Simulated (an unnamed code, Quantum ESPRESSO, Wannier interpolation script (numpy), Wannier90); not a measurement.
# Turning the moments of 1 ML Cr on Nb(001), 1 substrate layers

The moments of 1 ML Cr on Nb(001), 1 substrate layers are set along different axes. Does the Hall vector follow them, and does its size change?

Program: the unnamed code. Level of theory: PBE, plane waves, spinors with spin–orbit coupling; Wannier interpolation. Results are calculated unless marked as measured.

This is a report of a sequence of runs, with most program output left out.

## Step 1: Starting point

The cell holds 2 atoms: 1 Nb and 1 Cr. Cell: a = 3.328 Å, b = 3.328 Å, c = 15.366 Å, α = 90.0°, β = 90.0°, γ = 90.0°. pseudomorphic film on a typed substrate lattice, hard-sphere layer spacings, unrelaxed, 14 A of vacuum. Vacuum lies along c.

 

## Step 2: The state with spin–orbit coupling, the unnamed code

Anomalous and spin Hall currents need spin–orbit coupling here, so the states are spinors from the start. The run fixes the density and the energy scale for the windows of the Wannier step. With the coupling on, the direction of the moments lowers the symmetry and decides which components may be finite. A path through the zone is solved too, as a test for the model.

Starting order: parallel moments, majority spin along (0.00, 0.00, 1.00).

Input file input.yaml:

```yaml
crystal:
  lattice:
    - [3.3279, 0.0, 0.0]
    - [0.0, 3.3279, 0.0]
    - [0.0, 0.0, 15.366202]
  atoms:
    - { symbol: Nb, position: [0.0, 0.0, 0.455545] }
    - { symbol: Cr, position: [0.5, 0.5, 0.544455], spin: 2.5, spin_axis: [0.0, 0.0, 1.0] }
kpoints:
  mp_grid: { grid: [6, 6, 1] }
  band_path:
    path: [[0.0, 0.0, 0.0], [0.0, 0.5, 0.0], [0.5, 0.5, 0.0], [0.0, 0.0, 0.0]]
    npoints: 15
scf:
  occupations: { method: fermi_dirac, width: 0.05 }
  n_extra_bands: 27
  max_iter: 120
hamiltonian:
  xc: pbe
  pseudopotentials: { kind: nc_fr }
magnetization:
  noncollinear: true
  spin_orbit: true
basis:
  ecutwfc: 1020.0
output:
  write_bands: true
  eigenvalues: true
checkpoint:
  write: ck
```

Started as:

```bash
> dft run input.yaml --threads 2 --pin off --max-ram 6144MiB --backend cpu --events-out ev --progress --plain --runs-dir out
```

Elapsed: 2.2 min, on 2 threads of Arm Neoverse V2, shared host; peak memory 1.9 GiB; 4.4 min of CPU time.

This step gave:

```
Fermi energy  : 0.3635 eV
magnetization : 1.193 μB
```

The run ends ferrimagnetic, in the typed pattern.

The cutoff lies under the one recommended for these potentials, to save time; total energies need not be converged at it.

## Step 3: Wannier functions

Hall sums need up to millions of k-points, far too many to solve directly. Wannier functions carry the Hamiltonian from a coarse mesh to any point. States in the frozen window are kept exactly on the mesh, and the wide outer window gives the s and p orbitals states to project on.

Trial orbitals: Nb 5s, Nb 5p, Nb 4d, Cr 4s, Cr 4p and Cr 3d (36 spinor functions). The windows are counted from the Fermi energy of the run before: outer to 38.0 eV above it, frozen to 3.0 eV.

input.yaml, the sections that differ from step 2:

```yaml
kpoints:
  mp_grid: { grid: [6, 6, 1] }
checkpoint:
  read: ck
  post_process_only: true
output:
  wannier:
    kmesh: [4, 4, 1]
    projections:
      - { species: Nb, l: s, shell: 5 }
      - { species: Nb, l: p, shell: 5 }
      - { species: Nb, l: d, shell: 4 }
      - { species: Cr, l: s, shell: 4 }
      - { species: Cr, l: p, shell: 4 }
      - { species: Cr, l: d, shell: 3 }
    seedname: w
    disentanglement:
      window: [-4.45, 38.36]
      frozen_window: [-4.45, 3.36]
      conv_tol: 1.0e-07
      mix: 1.0
    minimise: true
    conv_tol: 1.0e-05
    max_iter: 1500
    write_tb: true
    ahc: { kmesh: [16, 16, 1], sigma_tolerance_s_per_cm: 10.0 }
# crystal, scf, hamiltonian, magnetization, basis: as in step 2
```

Run time: 9.8 min. Hardware: 2 threads; peak memory 3.4 GiB.

This step gave:

- gauge-invariant spread: 33.80 Å²
- total spread: 40.03 Å²
- line searches of the spread: 78
- subspace iterations: 1928
- mean miss of frozen states between mesh points: 0.01329 eV

The run warns that some states missed the solver's threshold; the test on the path below shows whether that reached the model.

## Step 4: Interpolation on dense meshes

The Berry curvature peaks sharply where spin–orbit coupling splits states near the Fermi energy, so the sum is repeated on finer meshes, and a temperature smooths the occupation step.

A script picks the subspace from the projections, lowers the spread by a short descent, and takes spin and orbital operators from the orthonormalised projections. Pairs of states closer than 0.02 eV are damped in the spin and orbital sums (the key broadening serves the optics alone). Meshes are rounded to multiples of the Wannier mesh, and the results are averaged over the point group, which imposes its zeros and equalities. The tops of the windows are set anew from the energies on the Wannier mesh. The cell holds 15.4 Å along the normal, vacuum included. Logs give S/cm of that cell; tables and results give the sheet's conductance, and components with a current or field along the normal have no meaning. The axis is that of the majority spin, which the programs print as a positive magnetization.

Input file berry.in:

```
seed = w
model = projections
fermi_energy = 0.36345
temperature = 300
threads = 2
electrons = 11
moments = -0.000 0.000 -1.040  -0.000 0.000 2.629
meshes = 48 48 1  104 104 1  156 156 1
reduce_mesh = true
outer_window = -4.45 38.01
frozen_window = -4.45 3.36
subspace_iterations = 15
spread_steps = 150
start = atomic
broadening = 0.1
plane = -0.5 -0.5 -0.0  1 0 0  0 1 0
plane_points = 61
node_window = 0.2
node_mesh = 14
tight_binding_limit = true
bands_file = bands.tsv
path = 0 0 0  0 0.5 0  0.5 0.5 0  0 0 0
check_window = 1.5
```

Started as:

```bash
> python berry.py berry.in
```

It took 22 s on 2 threads; peak memory 0.42 GiB.

Counting electrons on the dense mesh moves the Fermi energy by -23 meV from the typed one; the mesh and smearing of the self-consistent run and the miss of the model all enter. All sums of the script use the moved value.

The model follows the run's bands within 1.5 eV of the Fermi energy to 24 meV r.m.s. and 125 meV at worst, inside the 50 and 400 meV that were set as limits.

On the meshes from coarse to fine the Hall conductance at 300 K reads -1.516, -1.387 and -0.948 e²/h. The last step changes it by about 46 %, so the sum is not converged.

On the meshes from coarse to fine the spin Hall component z:xy at 300 K reads 0.414, 0.331 and 0.259 (hbar/e) e²/h. The last step changes it by about 28 %, so the sum is not converged.

T = 300 K, mesh [156, 156, 1]. Table of anomalous Hall conductivity, xy by shift of the Fermi energy, zero at the neutral filling:

| shift of the Fermi energy (eV) | anomalous Hall conductivity, xy (e²/h) |
| --- | --- |
| -1.50 | -0.087 |
| -1.40 | 0.067 |
| -1.30 | 0.016 |
| -1.20 | 0.008 |
| -1.10 | 0.139 |
| -1.00 | -0.272 |
| -0.90 | 0.064 |
| -0.80 | 0.51 |
| -0.65 | 0.07 |
| -0.55 | 0.047 |
| -0.45 | -0.001 |
| -0.35 | 0.004 |
| -0.25 | -0.033 |
| -0.15 | -0.227 |
| -0.05 | -0.694 |
| 0.00 | -0.948 |
| 0.05 | -0.777 |
| 0.15 | 0.291 |
| 0.25 | 0.537 |
| 0.35 | 0.392 |
| 0.45 | -0.025 |
| 0.55 | 0.267 |
| 0.65 | 0.17 |
| 0.80 | -0.042 |
| 0.90 | 0.383 |
| 1.00 | 0.808 |
| 1.10 | 1.84 |
| 1.20 | 1.98 |
| 1.30 | 0.532 |
| 1.40 | 0.123 |
| 1.50 | 0.03 |

T = 300 K, mesh [156, 156, 1]. Spin Hall conductivity, z:xy against shift of the Fermi energy, zero at the neutral filling:

| shift of the Fermi energy (eV) | spin Hall conductivity, z:xy ((hbar/e) e²/h) |
| --- | --- |
| -1.50 | -0.094 |
| -1.40 | 0.187 |
| -1.35 | 0.043 |
| -1.25 | -0.278 |
| -1.20 | -0.455 |
| -1.10 | -0.339 |
| -1.00 | 0.017 |
| -0.95 | 0.089 |
| -0.85 | -0.057 |
| -0.75 | -0.186 |
| -0.70 | -0.07 |
| -0.60 | 0.032 |
| -0.55 | 0.053 |
| -0.45 | 0.039 |
| -0.35 | 0.049 |
| -0.30 | 0.049 |
| -0.20 | 0.057 |
| -0.10 | -0.141 |
| -0.05 | -0.061 |
| 0.00 | 0.259 |
| 0.05 | 0.332 |
| 0.10 | 0.234 |
| 0.20 | 0.215 |
| 0.30 | 0.226 |
| 0.35 | 0.212 |
| 0.45 | 0.192 |
| 0.55 | 0.385 |
| 0.60 | 0.7 |
| 0.70 | 1.65 |
| 0.75 | 1.23 |
| 0.85 | 0.351 |
| 0.95 | 0.01 |
| 1.00 | -0.141 |
| 1.10 | -0.612 |
| 1.20 | -0.586 |
| 1.25 | -0.172 |
| 1.35 | 0.062 |
| 1.40 | 0.116 |
| 1.50 | 0.188 |

## Step 5: SCF on spinors, the unnamed code

The moments are set along another axis, and the chain is run anew.

Starting order: parallel moments, majority spin along (1.00, 0.00, 0.00).

input.yaml, the sections that differ from step 3:

```yaml
crystal:
  lattice:
    - [3.3279, 0.0, 0.0]
    - [0.0, 3.3279, 0.0]
    - [0.0, 0.0, 15.366202]
  atoms:
    - { symbol: Nb, position: [0.0, 0.0, 0.455545] }
    - { symbol: Cr, position: [0.5, 0.5, 0.544455], spin: 2.5, spin_axis: [1.0, 0.0, 0.0] }
kpoints:
  mp_grid: { grid: [6, 6, 1] }
  band_path:
    path: [[0.0, 0.0, 0.0], [0.0, 0.5, 0.0], [0.5, 0.5, 0.0], [0.0, 0.0, 0.0]]
    npoints: 15
output:
  write_bands: true
  eigenvalues: true
checkpoint:
  write: ck
# scf, hamiltonian, magnetization, basis: as in step 3
```

Started as:

```bash
> dft run input.yaml --threads 2 --pin off --max-ram 6144MiB --backend cpu --events-out ev --progress --plain --runs-dir out
```

Wall time 4 min (2 threads); peak memory 1.9 GiB; 8 min of CPU time.

Read from the output:

```
Fermi energy  : 0.3637 eV
magnetization : 1.191 μB
```

The run ends ferrimagnetic, in the typed pattern.

## Step 6: The Wannier set

The Wannier step is made anew for this run.

Trial orbitals: Nb 5s, Nb 5p, Nb 4d, Cr 4s, Cr 4p and Cr 3d (36 spinor functions). The windows are counted from the Fermi energy of the run before: outer to 38.0 eV above it, frozen to 3.0 eV.

input.yaml, the sections that differ from step 5:

```yaml
kpoints:
  mp_grid: { grid: [6, 6, 1] }
checkpoint:
  read: ck
  post_process_only: true
output:
  wannier:
    kmesh: [4, 4, 1]
    projections:
      - { species: Nb, l: s, shell: 5 }
      - { species: Nb, l: p, shell: 5 }
      - { species: Nb, l: d, shell: 4 }
      - { species: Cr, l: s, shell: 4 }
      - { species: Cr, l: p, shell: 4 }
      - { species: Cr, l: d, shell: 3 }
    seedname: w
    disentanglement:
      window: [-4.45, 38.36]
      frozen_window: [-4.45, 3.36]
      conv_tol: 1.0e-07
      mix: 1.0
    minimise: true
    conv_tol: 1.0e-05
    max_iter: 1500
    write_tb: true
    ahc: { kmesh: [16, 16, 1], sigma_tolerance_s_per_cm: 25.0 }
# crystal, scf, hamiltonian, magnetization, basis: as in step 5
```

It took 16 min on 2 threads; peak memory 3.8 GiB.

The run was cut off at its time limit.

The program's message: “Error: SIGTERM received: the Wannier search was stopped at its caller's word behind line search 1: <dir> holds where it stood, and nothing that is built on its gauge is written. To search again, run a …”

The step ended without the program's own results, at its time limit. The overlaps were written before that, so the next step builds its model from them.

## Step 7: Berry-phase sums

The script again builds its own model from the overlaps and sums it.

Changes to berry.in since step 4:

```diff
@@ -2,3 +2,3 @@
 model = projections
-fermi_energy = 0.36345
+fermi_energy = 0.36367
 temperature = 300
@@ -6,3 +6,3 @@
 electrons = 11
-moments = -0.000 0.000 -1.040  -0.000 0.000 2.629
+moments = -1.039 0.000 -0.000  2.627 -0.000 0.000
 meshes = 48 48 1  104 104 1  156 156 1
@@ -14,3 +14,3 @@
 start = atomic
-broadening = 0.1
+broadening = 0.2
 plane = -0.5 -0.5 -0.0  1 0 0  0 1 0
```

Started as:

```bash
> python berry.py berry.in
```

Wall time 43 s (2 threads); peak memory 0.42 GiB; 75 s of CPU time.

The model follows the run's bands within 1.5 eV of the Fermi energy to 11 meV r.m.s. and 53 meV at worst, inside the 50 and 400 meV that were set as limits.

The magnetic point group allows no Hall current in the plane, so the Hall and Nernst sums vanish at every filling.

## Step 8: Trends

| run | Hall conductance, xy (e²/h) | miss along the path near the Fermi energy, r.m.s. (eV) | core-minutes |
| --- | --- | --- | --- |
| spin along (0.00, 0.00, 1.00) | -0.948 | 0.0239 | 25 |
| spin along (1.00, 0.00, 0.00) | 0 | 0.0114 | 42 |

## Step 9: Summary of results

| Property | Result |
| --- | --- |
| Hall conductance, xy, spin along (0.00, 0.00, 1.00) | -0.948 e²/h, in doubt |
| Hall conductance, xy, spin along (1.00, 0.00, 0.00) | 0 e²/h |

In words: The sheet's Hall conductance is -0.948 e²/h with the spin along the normal and 0 e²/h with it in the plane, where the symmetry of this direction forbids it at every filling. In doubt for spin along (0.00, 0.00, 1.00): the Hall value (not converged in the mesh) and the spin Hall value (not converged in the mesh). The free energy is lowest for spin along (0.00, 0.00, 1.00), by 0.12 meV a cell; on these meshes that difference is a rough guide at best. Only the intrinsic part is computed; wherever there are carriers, scattering adds side-jump and skew parts of either sign. The typed magnetic state was kept; it was not shown to be the lowest, and a real sample may order otherwise. The atoms were not relaxed.

[Logs and program files are shortened in this print: banners, set-up blocks, solver, clock and traceback lines can be left out without a mark of their own.]

[Logs are printed without paths, hosts, clocks, repeated set-up lines and the standing remarks that a program may print on its own settings, such as how far it seeks lower states.]

[Hosts, paths, dates, database ids (printed as entryN), source tags and the programs' standing remarks are cut or masked in the printed files.]

[Where a cell is said to come from a database of computed structures, the database is the Materials Project.]

[Lattice constants of own cells that a recipe calls measured were typed without a cited source.]

[This study's Quantum ESPRESSO runs used version 7.5.]
